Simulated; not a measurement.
# Calculated records

**A hypothetical structure for BaSb2Os2**

It takes space group I4/mmm (No. 139, tetragonal). Conventional cell: a = 4.448 Å, b = 4.448 Å, c = 12.536 Å, α = 90.00°, β = 90.00°, γ = 90.00°. Nearest to Os lie 4 Sb at 2.59 Å and 4 Os at 3.15 Å and 4 Ba at 3.84 Å. Nearest to Ba lie 8 Sb at 3.62 Å and 8 Os at 3.84 Å. Sb has 4 Os at 2.59 Å and 1 Sb at 3.60 Å and 4 Ba at 3.62 Å nearest. Farther neighbours are not listed.

```xyz
5
Lattice="-2.2240 2.2240 6.2680 2.2240 -2.2240 6.2680 2.2240 2.2240 -6.2680" Properties=species:S:1:pos:R:3 pbc="T T T"
Os    0.0000    2.2240    3.1340
Os    2.2240    0.0000    3.1340
Ba    0.0000    0.0000    0.0000
Sb    0.0000    0.0000    4.4661
Sb    0.0000    0.0000    8.0699
```

- method: DFT, r2SCAN, plane-wave PAW, files of the set soft_1, scalar-relativistic, no spin, cell and ions relaxed at zero pressure; PAW set soft_1 (and 1 further level or step)
- program: unnamed code
- settings of one run: cutoff 500 eV, 8×8×8 k-mesh, Fermi-Dirac occupations, smearing width 0.05 eV, PAW set soft 1
- cost: 2 runs, 82 s in all on 4 threads of Arm Neoverse V2, shared host (the runs of this entry)
- notes: Bands cross the Fermi level, so it is a metal or semimetal at this level. Spin-orbit coupling is left out, which can matter for elements this heavy. The runs have no spin, and magnetism wasn’t tested.
- space group, relaxed: I4/mmm
- conventional cell: a = 4.448, b = 4.448, c = 12.536 Å; α = 90.0°, β = 90.0°, γ = 90.0°
- volume per atom: 24.80 Å³ (guess 25.54)

BaSb2Os2 relaxes to I4/mmm with a = 4.448, b = 4.448 and c = 12.536 Å. The guessed volume was 3 % too large.

[Logs are printed without paths, hosts, clocks, repeated set-up lines and the standing remarks that a program may print on its own settings, such as how far it seeks lower states.]

[Hosts, paths, dates, database ids (printed as entryN), source tags and the programs' standing remarks are cut or masked in the printed files.]
